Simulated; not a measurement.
# A breaking trace: 1-atom Cu bridge, between Cu (111) faces with pyramids

When does the contact break, and what does it conduct before?

Main program and level: unnamed code; DFT PBE, plane waves, PAW; relaxation of a junction, electrodes held but for their tips, in the first sound run; inputs show where later runs differ.

### Step 1. The structure

The cell holds 63 atoms: 63 Cu. Its edges and angles: a = 7.700 Å, b = 7.700 Å, c = 23.189 Å, α = 90.0°, β = 90.0°, γ = 60.0°. Electrodes: Cu (111) 3x3 face with a four-atom pyramid; the apex atoms were set 4.620 Å apart. Regions: lower lead, 31 atoms (31 Cu); bridge, 1 atom (1 Cu); upper lead, 31 atoms (31 Cu). The structure is stacked along c, and the current runs across the ab planes.

### Step 2. Relaxation of the scattering region, displacement 0 Å

The bridge and the electrodes' tips relax, while 54 atoms stay at the lead's spacing, so that the ends still repeat as a lead.

input.yaml reads:

```yaml
crystal:
  lattice:
    - [7.7003928471, 0.0, 0.0]
    - [3.8501964236, 6.6687358247, 0.0]
    - [0.0, 0.0, 23.1888595959]
  atoms:
    - { symbol: Cu, position: [0.722222222, 0.722222222, 0.0] }
    - { symbol: Cu, position: [0.722222222, 0.055555556, 0.0] }
    - { symbol: Cu, position: [0.722222222, 0.388888889, 0.0] }
    - { symbol: Cu, position: [0.055555556, 0.722222222, 0.0] }
    - { symbol: Cu, position: [0.055555556, 0.055555556, 0.0] }
    - { symbol: Cu, position: [0.055555556, 0.388888889, 0.0] }
    - { symbol: Cu, position: [0.388888889, 0.722222222, 0.0] }
    - { symbol: Cu, position: [0.388888889, 0.055555556, 0.0] }
    - { symbol: Cu, position: [0.388888889, 0.388888889, 0.0] }
    - { symbol: Cu, position: [0.833333333, 0.833333333, 0.090378807] }
    - { symbol: Cu, position: [0.833333333, 0.166666667, 0.090378807] }
    - { symbol: Cu, position: [0.833333333, 0.5, 0.090378807] }
    - { symbol: Cu, position: [0.166666667, 0.833333333, 0.090378807] }
    - { symbol: Cu, position: [0.166666667, 0.166666667, 0.090378807] }
    - { symbol: Cu, position: [0.166666667, 0.5, 0.090378807] }
    - { symbol: Cu, position: [0.5, 0.833333333, 0.090378807] }
    - { symbol: Cu, position: [0.5, 0.166666667, 0.090378807] }
    - { symbol: Cu, position: [0.5, 0.5, 0.090378807] }
    - { symbol: Cu, position: [0.944444444, 0.944444444, 0.180757615] }
    - { symbol: Cu, position: [0.944444444, 0.277777778, 0.180757615] }
    - { symbol: Cu, position: [0.944444444, 0.611111111, 0.180757615] }
    - { symbol: Cu, position: [0.277777778, 0.944444444, 0.180757615] }
    - { symbol: Cu, position: [0.277777778, 0.277777778, 0.180757615] }
    - { symbol: Cu, position: [0.277777778, 0.611111111, 0.180757615] }
    - { symbol: Cu, position: [0.611111111, 0.944444444, 0.180757615] }
    - { symbol: Cu, position: [0.611111111, 0.277777778, 0.180757615] }
    - { symbol: Cu, position: [0.611111111, 0.611111111, 0.180757615] }
    - { symbol: Cu, position: [0.388888889, 0.388888889, 0.271136422] }
    - { symbol: Cu, position: [0.722222222, 0.388888889, 0.271136422] }
    - { symbol: Cu, position: [0.388888889, 0.722222222, 0.271136422] }
    - { symbol: Cu, position: [0.5, 0.5, 0.355188713] }
    - { symbol: Cu, position: [0.51298635, 0.5, 0.454810596] }
    - { symbol: Cu, position: [0.5, 0.5, 0.554432479] }
    - { symbol: Cu, position: [0.611111111, 0.611111111, 0.63848477] }
    - { symbol: Cu, position: [0.277777778, 0.611111111, 0.63848477] }
    - { symbol: Cu, position: [0.611111111, 0.277777778, 0.63848477] }
    - { symbol: Cu, position: [0.388888889, 0.388888889, 0.728863578] }
    - { symbol: Cu, position: [0.388888889, 0.722222222, 0.728863578] }
    - { symbol: Cu, position: [0.388888889, 0.055555556, 0.728863578] }
    - { symbol: Cu, position: [0.722222222, 0.388888889, 0.728863578] }
    - { symbol: Cu, position: [0.722222222, 0.722222222, 0.728863578] }
    - { symbol: Cu, position: [0.722222222, 0.055555556, 0.728863578] }
    - { symbol: Cu, position: [0.055555556, 0.388888889, 0.728863578] }
    - { symbol: Cu, position: [0.055555556, 0.722222222, 0.728863578] }
    - { symbol: Cu, position: [0.055555556, 0.055555556, 0.728863578] }
    - { symbol: Cu, position: [0.5, 0.5, 0.819242385] }
    - { symbol: Cu, position: [0.5, 0.833333333, 0.819242385] }
    - { symbol: Cu, position: [0.5, 0.166666667, 0.819242385] }
    - { symbol: Cu, position: [0.833333333, 0.5, 0.819242385] }
    - { symbol: Cu, position: [0.833333333, 0.833333333, 0.819242385] }
    - { symbol: Cu, position: [0.833333333, 0.166666667, 0.819242385] }
    - { symbol: Cu, position: [0.166666667, 0.5, 0.819242385] }
    - { symbol: Cu, position: [0.166666667, 0.833333333, 0.819242385] }
    - { symbol: Cu, position: [0.166666667, 0.166666667, 0.819242385] }
    - { symbol: Cu, position: [0.611111111, 0.611111111, 0.909621193] }
    - { symbol: Cu, position: [0.611111111, 0.944444444, 0.909621193] }
    - { symbol: Cu, position: [0.611111111, 0.277777778, 0.909621193] }
    - { symbol: Cu, position: [0.944444444, 0.611111111, 0.909621193] }
    - { symbol: Cu, position: [0.944444444, 0.944444444, 0.909621193] }
    - { symbol: Cu, position: [0.944444444, 0.277777778, 0.909621193] }
    - { symbol: Cu, position: [0.277777778, 0.611111111, 0.909621193] }
    - { symbol: Cu, position: [0.277777778, 0.944444444, 0.909621193] }
    - { symbol: Cu, position: [0.277777778, 0.277777778, 0.909621193] }
kpoints:
  mp_grid: { grid: [2, 2, 1] }
scf:
  occupations: { method: fermi_dirac, width: 0.1 }
hamiltonian:
  xc: pbe
relax:
  constraints:
    - { sites: [0, 1, 2, 3, 4, 5, 6, 7, 8, 9, 10, 11, 12, 13, 14, 15, 16, 17, 18, 19, 20, 21, 22, 23, 24, 25, 26, 36, 37, 38, 39, 40, 41, 42, 43, 44, 45, 46, 47, 48, 49, 50, 51, 52, 53, 54, 55, 56, 57, 58, 59, 60, 61, 62] }
  f_tol: 0.05
  max_steps: 45
```

Started as:

```console
dft run input.yaml --threads 16 --pin off --max-ram 61440MiB --backend cuda --events-out ev --progress --plain --runs-dir out --max-vram 78GiB
```

Numbers of over 12 decimals in the logs are rounded to 6 here.

Log:

```text
Engine: dft, aarch64-unknown-linux-gnu
Pseudopotentials: kind: paw
Pseudopotential: Cu, paw, valence charge 19, recommended cutoff 420 eV (normal), Cu.paw
Functional definition: PBE
  parameter kappa = 0.804
  parameter beta = 0.066725
  exchange = pbe_x(kappa = kappa, mu = beta*pi^2/3)
  correlation = pbe_c(beta = beta)
[...]
Crystal: 63 atoms, lattice volume = 1190.792 Å³
Basis set: ecut = 420 eV, 23339 PW (Γ), exchange–correlation on 108×108×320 points (8 copies of the dense FFT grid, shifted against one another)
Bands: 719, of which v1, the nominal top of the filled ones, is band 599 counted from 1 (598 counted from 0)
Symmetry: 2 space group operations
Space group: C2 (ITA 5), of the structure as read, at distance tolerance 1.1e-4 Å
k-points: 3 of 4
Non-local potential: Cu, projectors of the file, l = 0: 3, l = 1: 2, l = 2: 3, l = 3: 1
PAW form: soft (Blöchl's): semilocal exchange-correlation on the pseudo side does not see the compensation charge
PAW one-centre angular grid: Cu, 590 points (default); XC on 64 Gauss nodes
Initial density: superposition of atomic densities (neutral atoms: chi_scale 0, normalization atom), corrected by the library's trained network
Initial wavefunctions: pseudopotential atomic-orbital guess
[...]
Functional: x = pbe(κ = 0.804, μ = 0.219515), c = pbe(β = 0.066725)
SCF iter   1: F=—  HF=-417369.524228 eV  |F-HF|=—  |Δ(HF+E_count)|=         —  Δρ=4.02e-3  dr2=3.19e-1  ethr=1.77e-3  ⟨swp⟩=6.0  Hψ=8174  notcnv=0  defer=127
preconditioner: auto → LDOS  [metal: Δε(μ)=0.028 eV  Ē_g=8.666 eV  σ=0.100 eV  W_gap=0.07  n_scr=434 (ndim 8)  ℏωp=28.3 eV  f_vac=0.330  D(μ)=30.73/eV (n_scr^D=212)  β→1.0]
SCF iter   2: F=—  HF=-417369.642812 eV  |F-HF|=—  |Δ(HF+E_count)|=   1.19e-1  Δρ=1.19e-2  dr2=1.29e0  ethr=2.66e-5  ⟨swp⟩=3.0  Hψ=4233  notcnv=0  defer=260
[...]
SCF iter   8: F=-417369.508816 eV  HF=-417369.508861 eV  |F-HF|=4.57e-5  |Δ(HF+E_count)|=   2.15e-5  Δρ=3.85e-5  dr2=4.50e-5  ethr=5.22e-9  ⟨swp⟩=3.7  Hψ=8932  notcnv=0
SCF 1 converged in 8 iterations: F = -417369.508816 eV  dr2 = 4.50e-5
  greatest PAW one-centre occupation: 1.000 electrons in one spin orbital (limit 2), on the Cu atom at site 31 (counted from 0), in its partial waves of l = 0
relax step   1: F+E_penalty+E_count = -417369.50881568 eV  Δ(F+E_penalty+E_count) = +0.000e0 eV  max|allowed force component| = 5.255e-1 eV/Å  Δτ_max = 0.0000 Å  (8 SCF iters, dr2 threshold 6.25e-5 eV, accepted)
[...]
preconditioner: auto → LDOS  [metal: Δε(μ)=0.028 eV  Ē_g=8.706 eV  σ=0.100 eV  W_gap=0.07  n_scr=434 (ndim 8)  ℏωp=28.3 eV  f_vac=0.331  D(μ)=31.33/eV (n_scr^D=226)  β→1.0]
[...]
SCF 2 converged in 7 iterations: F = -417369.694632 eV  dr2 = 8.63e-6
relax step   2: F+E_penalty+E_count = -417369.69463225 eV  Δ(F+E_penalty+E_count) = -1.858e-1 eV  max|allowed force component| = 2.977e-1 eV/Å  Δτ_max = 0.0580 Å  (7 SCF iters, dr2 threshold 1.73e-5 eV, accepted)
[...]
SCF 3 converged in 9 iterations: F = -417369.766710 eV  dr2 = 1.68e-6
relax step   3: F+E_penalty+E_count = -417369.76670954 eV  Δ(F+E_penalty+E_count) = -7.208e-2 eV  max|allowed force component| = 3.701e-2 eV/Å  Δτ_max = 0.0680 Å  (9 SCF iters, dr2 threshold 5.54e-6 eV, accepted)
[...]
relax step   4: F+E_penalty+E_count = -417369.76671074 eV  Δ(F+E_penalty+E_count) = -1.205e-6 eV  max|allowed force component| = 3.692e-2 eV/Å  Δτ_max = 0.0000 Å  (4 SCF iters, accepted)
[...]
relax step   5: F+E_penalty+E_count = -417369.76769051 eV  Δ(F+E_penalty+E_count) = -9.798e-4 eV  max|allowed force component| = 1.383e-2 eV/Å  Δτ_max = 0.0074 Å  (7 SCF iters, accepted)
[...]
relax step   6: F+E_penalty+E_count = -417369.76786775 eV  Δ(F+E_penalty+E_count) = -1.772e-4 eV  max|allowed force component| = 1.459e-2 eV/Å  Δτ_max = 0.0128 Å  (7 SCF iters, accepted)
[...]
relax step   7: F+E_penalty+E_count = -417369.77024101 eV  Δ(F+E_penalty+E_count) = -2.373e-3 eV  max|allowed force component| = 6.310e-2 eV/Å  Δτ_max = 0.1984 Å  (11 SCF iters, accepted)
[...]
relax step   8: F+E_penalty+E_count = -417369.77102801 eV  Δ(F+E_penalty+E_count) = -7.870e-4 eV  max|allowed force component| = 5.780e-2 eV/Å  Δτ_max = 0.0668 Å  (6 SCF iters, dr2 threshold 3.98e-6 eV, accepted)
[...]
relax step   9: F+E_penalty+E_count = -417369.77192971 eV  Δ(F+E_penalty+E_count) = -9.017e-4 eV  max|allowed force component| = 2.605e-3 eV/Å  Δτ_max = 0.0116 Å  (6 SCF iters, dr2 threshold 2.80e-6 eV, accepted)
[...]
SCF 10 converged in 5 iterations: F = -417369.771930 eV  dr2 = 1.74e-9
relax step  10: F+E_penalty+E_count = -417369.77193047 eV  Δ(F+E_penalty+E_count) = -7.632e-7 eV  max|allowed force component| = 2.644e-3 eV/Å  Δτ_max = 0.0000 Å  (5 SCF iters, accepted)
SCF converged after 5 iterations
[...]
- { symbol: Cu, position: [0.055556, 0.055556, -2.142857062427593e-10] }
    - { symbol: Cu, position: [0.055556, 0.388889, -2.142857062427593e-10] }
    - { symbol: Cu, position: [0.388888889, 0.722222222, -2.142857062427593e-10] }
    - { symbol: Cu, position: [0.388889, 0.055556, -2.142857062427593e-10] }
    - { symbol: Cu, position: [0.388889, 0.388889, -2.142857062427593e-10] }
    - { symbol: Cu, position: [0.833333, 0.833333, 0.090379] }
    - { symbol: Cu, position: [0.833333333, 0.166667, 0.090379] }
    - { symbol: Cu, position: [0.833333, 0.500000, 0.090379] }
    - { symbol: Cu, position: [0.166667, 0.833333, 0.090379] }
    - { symbol: Cu, position: [0.166667, 0.166667, 0.090379] }
    - { symbol: Cu, position: [0.166666667, 0.500000, 0.090379] }
    - { symbol: Cu, position: [0.5, 0.833333, 0.090379] }
    - { symbol: Cu, position: [0.500000, 0.166667, 0.090379] }
    - { symbol: Cu, position: [0.5, 0.500000, 0.090379] }
    - { symbol: Cu, position: [0.9444444445, 0.944444, 0.180758] }
    - { symbol: Cu, position: [0.944444, 0.277778, 0.180758] }
    - { symbol: Cu, position: [0.9444444445, 0.611111, 0.180758] }
    - { symbol: Cu, position: [0.277778, 0.944444, 0.180758] }
    - { symbol: Cu, position: [0.277778, 0.277778, 0.180758] }
    - { symbol: Cu, position: [0.277778, 0.611111, 0.180758] }
    - { symbol: Cu, position: [0.611111, 0.944444, 0.180758] }
    - { symbol: Cu, position: [0.611111111, 0.277778, 0.180758] }
    - { symbol: Cu, position: [0.611111111, 0.611111, 0.180758] }
    - { symbol: Cu, position: [0.392217, 0.392298, 0.266454] }
    - { symbol: Cu, position: [0.714911, 0.392468, 0.266627] }
    - { symbol: Cu, position: [0.392243, 0.715226, 0.266526] }
    - { symbol: Cu, position: [0.501276, 0.500332, 0.352904] }
    - { symbol: Cu, position: [0.553907, 0.500000, 0.454811] }
    - { symbol: Cu, position: [0.501608, 0.499668, 0.556717] }
    - { symbol: Cu, position: [0.607379, 0.607532, 0.642994] }
    - { symbol: Cu, position: [0.284514, 0.607702, 0.643167] }
    - { symbol: Cu, position: [0.607470, 0.284774, 0.643096] }
    - { symbol: Cu, position: [0.388889, 0.388889, 0.728864] }
    - { symbol: Cu, position: [0.388888889, 0.722222222, 0.728864] }
    - { symbol: Cu, position: [0.388889, 0.055556, 0.728864] }
    - { symbol: Cu, position: [0.722222, 0.388889, 0.728864] }
    - { symbol: Cu, position: [0.722222, 0.722222, 0.728864] }
    - { symbol: Cu, position: [0.722222222, 0.055556, 0.728864] }
    - { symbol: Cu, position: [0.055556, 0.388889, 0.728864] }
    - { symbol: Cu, position: [0.055556, 0.722222222, 0.728864] }
[...]
- { symbol: Cu, position: [0.166666667, 0.500000, 0.819242] }
    - { symbol: Cu, position: [0.166667, 0.833333, 0.819242] }
    - { symbol: Cu, position: [0.166667, 0.166667, 0.819242] }
    - { symbol: Cu, position: [0.611111111, 0.611111, 0.909621] }
    - { symbol: Cu, position: [0.611111, 0.944444, 0.909621] }
    - { symbol: Cu, position: [0.611111111, 0.277778, 0.909621] }
    - { symbol: Cu, position: [0.9444444445, 0.611111, 0.909621] }
    - { symbol: Cu, position: [0.9444444445, 0.944444, 0.909621] }
    - { symbol: Cu, position: [0.944444, 0.277778, 0.909621] }
    - { symbol: Cu, position: [0.277778, 0.611111, 0.909621] }
    - { symbol: Cu, position: [0.277778, 0.944444, 0.909621] }
    - { symbol: Cu, position: [0.277778, 0.277778, 0.909621] }
```

Elapsed: 11 s, on 1 × NVIDIA GB200 with 16 threads of Arm Neoverse V2, shared host; peak memory 1.5 GiB; 28 s of CPU time.

Step by step:

```csv
step,energy less that of the first step (eV),largest force component (eV/Å)
1,0.0000,0.5255
2,-0.1858,0.2977
3,-0.2579,0.0370
4,-0.2579,0.0369
5,-0.2589,0.0138
6,-0.2591,0.0146
7,-0.2614,0.0631
8,-0.2622,0.0578
9,-0.2631,0.0026
10,-0.2631,0.0026
```

Forces are held to the 2 operations that the run works with; a distortion that breaks them can't arise in this run.

The atoms that moved most (Å):

```csv
atom,dx,dy,dz,length
Cu32,0.315,0.000,0.000,0.315
Cu35,0.039,-0.023,0.109,0.118
Cu28,0.039,0.023,-0.109,0.118
Cu36,-0.001,0.047,0.107,0.117
Cu30,-0.001,-0.047,-0.107,0.117
Cu34,-0.043,-0.024,0.105,0.115
Cu29,-0.043,0.024,-0.105,0.115
Cu33,0.011,-0.002,0.053,0.054
```

Numbers from this step:

* energy at zero smearing: -417369.2699 eV

The largest force component on a free atom ends at 0.003 eV/Å, under the limit of 0.05. The apex atoms end 4.73 Å apart, and their nearest bridge atoms lie at 2.40 Å (Cu–Cu) and 2.40 Å (Cu–Cu).

(Part 1 of 7 ends here.)

[Logs are printed without paths, hosts, clocks, repeated set-up lines and the standing remarks that a program may print on its own settings, such as how far it seeks lower states.]

[Hosts, paths, dates, database ids (printed as entryN), source tags and the programs' standing remarks are cut or masked in the printed files.]
